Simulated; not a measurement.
## Ge5H2 (hydrogen-terminated (110) film, 5 layers): band edges against the vacuum level

Wanted: ionisation potential and electron affinity of Ge5H2 (hydrogen-terminated (110) film, 5 layers) from density functionals and G0W0.

Main program and level: unnamed code; density functionals and G0W0, plane waves, PAW, Coulomb interaction cut off across the vacuum.

## (1) The structure

The cell holds 14 atoms: 10 Ge and 4 H. Cell: a = 4.001 Å, b = 5.658 Å, c = 44.200 Å, α = 90.0°, β = 90.0°, γ = 90.0°. It derives from Ge. Vacuum lies along c.

Structure file:

```cif
data_structure
_symmetry_space_group_name_H-M 'P 1'
_symmetry_Int_Tables_number 1
_cell_length_a 4.0008
_cell_length_b 5.6580
_cell_length_c 44.2000
_cell_angle_alpha 90.000
_cell_angle_beta 90.000
_cell_angle_gamma 90.000
_cell_volume 1000.54
loop_
_atom_site_label
_atom_site_type_symbol
_atom_site_fract_x
_atom_site_fract_y
_atom_site_fract_z
_atom_site_occupancy
Ge1 Ge 0.00000 0.00294 0.41008 1
Ge2 Ge 0.00000 0.75003 0.45478 1
Ge3 Ge 0.50000 0.49997 0.45478 1
Ge4 Ge 0.50000 0.24706 0.41008 1
Ge5 Ge 0.00000 0.99978 0.50000 1
Ge6 Ge 0.00000 0.75003 0.54522 1
Ge7 Ge 0.50000 0.49997 0.54522 1
Ge8 Ge 0.50000 0.25022 0.50000 1
Ge9 Ge 0.00000 0.00294 0.58992 1
Ge10 Ge 0.50000 0.24706 0.58992 1
H11 H 0.00000 0.84368 0.38149 1
H12 H 0.50000 0.40632 0.38149 1
H13 H 0.00000 0.84368 0.61851 1
H14 H 0.50000 0.40632 0.61851 1
```

The structure was relaxed with PBEsol (ions only). The runs that relaxed it are not among those shown. The Coulomb interaction is cut off across the vacuum.

## (2) PBEsol, 6×4×1 mesh

Levels along a band path, at the cheap level, show where the edges lie and whether the meshes to come will hold them.

This step: DFT, PBEsol, plane waves, PAW; PAW set soft_1.

File input.yaml:

```yaml
crystal:
  lattice:
    - [4.000810168, 0.0, 0.0]
    - [0.0, 5.658, 0.0]
    - [0.0, 0.0, 44.2]
  atoms:
    - { symbol: Ge, position: [0.0, 0.0029421802, 0.4100844888] }
    - { symbol: Ge, position: [0.0, 0.7500327669, 0.4547781632] }
    - { symbol: Ge, position: [0.5, 0.4999672331, 0.4547781632] }
    - { symbol: Ge, position: [0.5, 0.2470578198, 0.4100844888] }
    - { symbol: Ge, position: [0.0, -0.0002244837, 0.5] }
    - { symbol: Ge, position: [0.0, 0.7500327669, 0.5452218368] }
    - { symbol: Ge, position: [0.5, 0.4999672331, 0.5452218368] }
    - { symbol: Ge, position: [0.5, 0.2502244837, 0.5] }
    - { symbol: Ge, position: [0.0, 0.0029421802, 0.5899155112] }
    - { symbol: Ge, position: [0.5, 0.2470578198, 0.5899155112] }
    - { symbol: H, position: [0.0, 0.8436833107, 0.381492143] }
    - { symbol: H, position: [0.5, 0.4063166893, 0.381492143] }
    - { symbol: H, position: [0.0, 0.8436833107, 0.618507857] }
    - { symbol: H, position: [0.5, 0.4063166893, 0.618507857] }
  periodic: [true, true, false]
kpoints:
  mp_grid: { grid: [6, 4, 1] }
  band_path:
    path: [[0, 0, 0], [0.5, 0, 0], [0.5, 0.5, 0], [0, 0.5, 0], [0, 0, 0]]
    npoints: 10
hamiltonian:
  xc: pbesol
  pseudopotentials: { kind: paw, paw: { folder: soft_1 }, xc_functional: pbe }
scf:
  occupations: { method: fermi_dirac, width: 0.02 }
  n_extra_bands: 8
output:
  eigenvalues: true
  write_density: true
  write_potential: true
  elf: true
  volumetric_format: npy
```

On the command line:

```console
$ dft run input.yaml --threads 3 --pin off --max-ram 92160MiB --backend cuda --events-out ev --progress --plain --runs-dir out --devices 1 --max-vram 13GiB
```

Numbers of over 12 decimals in the logs are rounded to 6 here.

The log of the run:

```text
scf.n_extra_bands = 8 over 72 filled bands (N_el = 144.0): the run solves 80 bands
GPUs: using 1 of 1 available (devices: 1).
Engine: dft, x86_64-unknown-linux-gnu
Pseudopotentials: kind: paw
Pseudopotential: Ge, paw, valence charge 14, recommended cutoff 420 eV (normal), soft_1/Ge.paw
Pseudopotential: H, paw, valence charge 1, recommended cutoff 420 eV (normal), soft_1/H.paw
Functional definition: PBEsol
  exchange = pbesol_x
  correlation = pbesol_c
device memory: the entry about to start is reckoned to put 7.8 GiB on a device that reports 59.8 GiB free (of which the cap on the GPU budget leaves the run 13.0 GiB)
GPU FFT provider: cuFFT
GPU libraries: cuBLAS 13.8.2, cuFFT 12.4.0, cuSOLVER 12.3.4
Crystal: 14 atoms, lattice volume = 1000.537 Å³
Basis set: ecut = 420 eV, 19689 PW (Γ)
Bands: 80, of which v1, the nominal top of the filled ones, is band 72 counted from 1 (71 counted from 0)
Symmetry: 8 space group operations
Space group: Pmma (ITA 51), of the structure as read, at distance tolerance 1.0e-4 Å
k-points: 12 of 24
Non-local potential: Ge, projectors of the file, l = 0: 2, l = 1: 2, l = 2: 3, l = 3: 1
Non-local potential: H, projectors of the file, l = 0: 2, l = 1: 1
PAW form: soft (Blöchl's): semilocal exchange-correlation on the pseudo side does not see the compensation charge
PAW frozen core: Ge, regenerated for the run's functional, and the local potential with it (the file was generated under x = pbe(κ = 0.804, μ = 0.219515), c = pbe(β = 0.066725))
PAW one-centre angular grid: Ge, 590 points (default); XC on 64 Gauss nodes
PAW one-centre angular grid: H, 110 points (default); XC on 64 Gauss nodes
Initial density: superposition of atomic densities (neutral atoms: chi_scale 0, normalization atom)
Initial wavefunctions: pseudopotential atomic-orbital guess
GPU buffer pool allocated for 324000 grid points (all kernels)
GPU transforms: local potential and band sums: pruned to the plane-wave sphere, on 27×40×300
Functional: x = pbesol(κ = 0.804, μ = 0.123457), c = pbesol(β = 0.046)
SCF iter   1: F=—  HF=-42597.656528 eV  |F-HF|=—  |Δ(HF+E_count)|=         —  Δρ=2.37e-2  dr2=4.68e0  ethr=3.10e-3  ⟨swp⟩=9.4  Hψ=4353  notcnv=0
preconditioner: auto → Resta (q_TF=auto, 1.975 Å⁻¹)  ε∞=1.4  [insulator: Δε(μ)=0.777 eV  Ē_g=21.055 eV  σ=0.020 eV  W_gap=1.00  n_scr=134 (ndim 8)  ℏωp=14.1 eV  f_vac=0.709  D(μ)=0.00/eV (n_scr^D=0)  ε∞_Penn≈1.4  vacuum switching on, ρ_ref=3.2e-2 e/Å³]
SCF iter   2: F=—  HF=-42596.665606 eV  |F-HF|=—  |Δ(HF+E_count)|=   9.91e-1  Δρ=1.08e-2  dr2=9.74e-1  ethr=3.10e-3  ⟨swp⟩=2.7  Hψ=1390  notcnv=0  defer=33
SCF iter   3: F=—  HF=-42596.551811 eV  |F-HF|=—  |Δ(HF+E_count)|=   1.14e-1  Δρ=2.44e-3  dr2=6.19e-1  ethr=6.77e-4  ⟨swp⟩=4.0  Hψ=1434  notcnv=0  defer=34
SCF iter   4: F=—  HF=-42596.460313 eV  |F-HF|=—  |Δ(HF+E_count)|=   9.15e-2  Δρ=1.19e-3  dr2=2.12e-2  ethr=4.30e-4  ⟨swp⟩=3.6  Hψ=1504  notcnv=0  defer=34
SCF iter   5: F=—  HF=-42596.459141 eV  |F-HF|=—  |Δ(HF+E_count)|=   1.17e-3  Δρ=4.51e-4  dr2=1.03e-3  ethr=1.47e-5  ⟨swp⟩=3.2  Hψ=1380  notcnv=0  defer=34
SCF iter   6: F=—  HF=-42596.459389 eV  |F-HF|=—  |Δ(HF+E_count)|=   2.49e-4  Δρ=8.44e-5  dr2=6.35e-5  ethr=7.13e-7  ⟨swp⟩=3.4  Hψ=1627  notcnv=0  defer=34
SCF iter   7: F=—  HF=-42596.459651 eV  |F-HF|=—  |Δ(HF+E_count)|=   2.61e-4  Δρ=2.22e-5  dr2=7.44e-6  ethr=4.41e-8  ⟨swp⟩=3.0  Hψ=1970  notcnv=0  defer=34
SCF iter   8: F=—  HF=-42596.459651 eV  |F-HF|=—  |Δ(HF+E_count)|=   6.91e-7  Δρ=8.91e-6  dr2=6.50e-7  ethr=5.17e-9  ⟨swp⟩=3.5  Hψ=2002  notcnv=0  defer=34
SCF iter   9: F=-42596.459652 eV  HF=-42596.459652 eV  |F-HF|=4.28e-8  |Δ(HF+E_count)|=   7.14e-7  Δρ=2.63e-6  dr2=5.59e-8  ethr=6.94e-11  ⟨swp⟩=15.0  Hψ=3914  notcnv=0
SCF 1 converged in 9 iterations: F = -42596.459652 eV  dr2 = 5.59e-8
[...]
device memory: the entry about to start is reckoned to put 6.0 GiB on a device that reports 59.2 GiB free (of which the cap on the GPU budget leaves the run 12.9 GiB)
NSCF: frozen V_eff on 41 k-points
WARN: The output density's exchange-correlation potential varies sharply where the density is thin. Do not read a vacuum level from v_tot or v_xc, or from such a field of the output density. On a cell that repeats whose density bears no net charge and no dipole along the vacuum's axis use v_es (v_loc + v_h of the components); under efield.dipole_correction with no amplitude use v_es + v_field, which holds any externa [...]
SCF converged after 9 iterations
Free energy (F): -42596.459652 eV
Harris-Foulkes:  -42596.459652 eV  (|F-HF|=4.28e-8)
Internal energy: -42596.459652 eV  (E = F + TS)
E sigma→0 (E₀):  -42596.459652 eV
Fermi energy:    -3.936472 eV
--- Per-component energies (eV) ---
  E_band       = -3309.364807
  E_kinetic    = 979.294875
  E_local      = -658699.760415  (includes V_loc(G=0)·N_el)
  E_nonlocal   = 2201.589491
  E_hartree    = 327916.672362
  E_xc         = -742.913088
  E_vxc        = -693.309300  (∫ρ·V_xc dr)
  E_paw        = -19732.274642  (= ΣΔE_a)
  E_vpaw       = -2930.537882  (= ΣTr[D̂ρ^β])
  E_aug_tail   = -0.003409  (compensation charges beyond the density's cutoff)
  E_ewald      = 305471.755797
  E_core_change = 9.179378  (= ΣΔE_core)
  E_smearing   = -0.000000  (= −TS)
  E_closure    = -0.000000  (closes the sum)
  Σ components = -42596.459652   (vs F -42596.459652, Δ=0.00e0)
--- Band table (eV; the first three rows and the last of 12) ---
  k-point 0: bands = [... 68 lower, -5.3086, -4.9460, -4.8243, -4.2758, -3.2608, -3.1014, -2.7575, -2.5023, ... 4 higher]
  k-point 1: bands = [... 68 lower, -5.5051, -5.2932, -5.1145, -4.9793, -3.2161, -3.1592, -2.9755, -2.6297, ... 4 higher]
  k-point 2: bands = [... 68 lower, -5.7719, -5.6899, -5.6898, -5.5534, -3.5971, -3.2780, -2.7285, -2.7016, ... 4 higher]
  k-point 11: bands = [... 68 lower, -6.3626, -6.3626, -5.9448, -5.9448, -2.9816, -2.9816, -1.2926, -1.2926, ... 4 higher]
```

Run time: 14 s. Hardware: 1 × NVIDIA H100 80GB HBM3 (shared by 6 runs) with 3 threads of AMD EPYC 7R13 (Zen 3), shared host; peak memory 1.4 GiB; 14 s of CPU time.

The column dr2 measures how far the density is from self-consistency, as an energy; F and HF (Harris–Foulkes) agree once it is small.

This step gave:

- filled bands: 72
- gap: 0.6787 eV
- valence top at: Γ
- conduction bottom at: Y
- least direct gap: 1.015 eV
- cell height: 44.2 Å
- thickness between outer atoms: 10.48 Å
- ionisation potential (top face): 4.276 eV
- electron affinity (top face): 3.597 eV

The gap is indirect, with the least direct gap 0.34 eV higher.

Table of planar mean of the electrostatic potential energy by height above the sheet's middle:

```
height above the sheet's middle (Å)  planar mean of the electrostatic potential energy (eV)
                               -8.5                                                 -3.6e-4
                               -8.0                                                -0.00106
                               -7.5                                                -0.00318
                               -7.0                                                 -0.0177
                               -6.5                                                 -0.0837
                               -6.0                                                  -0.396
                               -5.5                                                   -1.99
                               -5.0                                                   -3.59
                               -4.5                                                   -6.99
                               -4.0                                                   -8.79
                               -3.5                                                   -7.71
                               -3.0                                                   -4.86
                               -2.5                                                   -7.63
                               -2.0                                                   -8.90
                               -1.5                                                   -7.58
                               -1.0                                                   -4.67
                               -0.5                                                   -7.55
                                0.0                                                   -8.90
                                0.5                                                   -7.55
                                1.0                                                   -4.67
                                1.5                                                   -7.58
                                2.0                                                   -8.90
                                2.5                                                   -7.63
                                3.0                                                   -4.86
                                3.5                                                   -7.71
                                4.0                                                   -8.79
                                4.5                                                   -6.99
                                5.0                                                   -3.59
                                5.5                                                   -1.99
                                6.0                                                  -0.396
                                6.5                                                 -0.0837
                                7.0                                                 -0.0177
                                7.5                                                -0.00318
                                8.0                                                -0.00106
                                8.5                                                 -3.6e-4
```

## (3) HSE06, 6×4×1 mesh

HSE06 mixes in a quarter of exact exchange at short range. Exchange couples all pairs of k points, which makes a full band path dear, so levels are read on the mesh and at chosen points.

This step: DFT, HSE06, plane waves, PAW; PAW set soft_1.

Edit input.yaml of step 2 so:

```diff
@@ -24,9 +24,9 @@
   band_path:
-    path: [[0, 0, 0], [0.5, 0, 0], [0.5, 0.5, 0], [0, 0.5, 0], [0, 0, 0]]
-    npoints: 10
+    path: [[0.0, 0.0, 0.0], [0.5, 0.0, 0.0], [0.5, 0.5, 0.0], [0.0, 0.5, 0.0]]
+    npoints: 1
 hamiltonian:
-  xc: pbesol
-  pseudopotentials: { kind: paw, paw: { folder: soft_1 }, xc_functional: pbe }
+  xc: hse06
+  pseudopotentials: { kind: paw, paw: { folder: soft_1 } }
 scf:
-  occupations: { method: fermi_dirac, width: 0.02 }
+  occupations: { method: fixed }
   n_extra_bands: 8
@@ -34,5 +34 @@
   eigenvalues: true
-  write_density: true
-  write_potential: true
-  elf: true
-  volumetric_format: npy
```

The log of the run:

```text
[...]
GPUs: using 1 of 1 available (devices: 1).
[...]
davidson cushion auto → on  (no smearing: the cushion is to keep the highest requested band from converging to the state above it; pin scf.eigensolver.cushion to override)
[...]
GPU FFT provider: cuFFT
GPU libraries: cuBLAS 13.8.2, cuFFT 12.4.0, cuSOLVER 12.3.4
Crystal: 14 atoms, lattice volume = 1000.537 Å³
Basis set: ecut = 420 eV, 19689 PW (Γ)
Bands: 80, of which v1, the nominal top of the filled ones, is band 72 counted from 1 (71 counted from 0)
Symmetry: 8 space group operations
[...]
k-points: 12 of 24
[...]
GPU buffer pool allocated for 324000 grid points (all kernels)
[...]
iter 1 solved again at ethr=3.22e-3 eV; its pass at ethr=1.00e-1 eV (dr2=4.64e0 eV) is discarded
[...]
NSCF: frozen V_eff on 4 k-points
hybrid SCF converged: 2 outer / 10 inner (+7 warm-up), last move |dexx| = 5.37e-6 eV, tail = 2.01e-7 eV
Stability not checked: this state was not tested for a lower state beside it, because the functional holds exact exchange (a hybrid, or Hartree-Fock), whose exchange loop this test does not read (fock_operator; see scf.lower_state_search)
Free energy (F): -43021.384797 eV
Frozen-core exchange: fock
[...]
Internal energy: -43021.384797 eV  (E = F + TS)
E sigma→0 (E₀):  -43021.384797 eV
Fermi energy:    -4.623880 eV
[...]
--- Band table (eV; the first three rows and the last of 12) ---
  k-point 0: bands = [... 68 lower, -5.7664, -5.3196, -5.2129, -4.6239, -2.9818, -2.6118, -2.4296, -2.1858, ... 4 higher]
  k-point 1: bands = [... 68 lower, -5.9191, -5.7104, -5.5263, -5.3643, -2.8751, -2.8175, -2.6143, -2.2905, ... 4 higher]
  k-point 2: bands = [... 68 lower, -6.2419, -6.1513, -6.1508, -6.0105, -3.2213, -2.9536, -2.4029, -2.3770, ... 4 higher]
  k-point 11: bands = [... 68 lower, -6.8979, -6.8979, -6.4227, -6.4227, -2.5998, -2.5998, -0.8165, -0.8165, ... 4 higher]
  the weakly bound empty levels are not read free of the cell's end (exact_exchange)
```

The job ended after 2 min (1 × NVIDIA H100 80GB HBM3 (shared by 6 runs) with 3 threads; peak memory 2.8 GiB).

This step gave:

```
gap                             : 1.403 eV
valence top at                  : Γ
conduction bottom at            : Y
least direct gap                : 1.642 eV
cell height                     : 44.2 Å
thickness between outer atoms   : 10.48 Å
ionisation potential (top face) : 4.624 eV
electron affinity (top face)    : 3.221 eV
exact-exchange fraction         : 0.25
```

The gap stands +0.72 eV against PBEsol.

[end of part 1 of 2]

[Paths, hosts, dates, memory and timing lines, banners, echoed tables and standing remarks are left out of the program output.]

[Logs are printed without paths, hosts, clocks, repeated set-up lines and the standing remarks that a program may print on its own settings, such as how far it seeks lower states.]

[Runs of the session that timed out or met a known fault of the program may be left out.]

[Cells called generated may have been cut or substituted from an entry of the Crystallography Open Database or the Materials Project.]

[Hosts, paths, dates, database ids (printed as entryN), source tags and the programs' standing remarks are cut or masked in the printed files.]
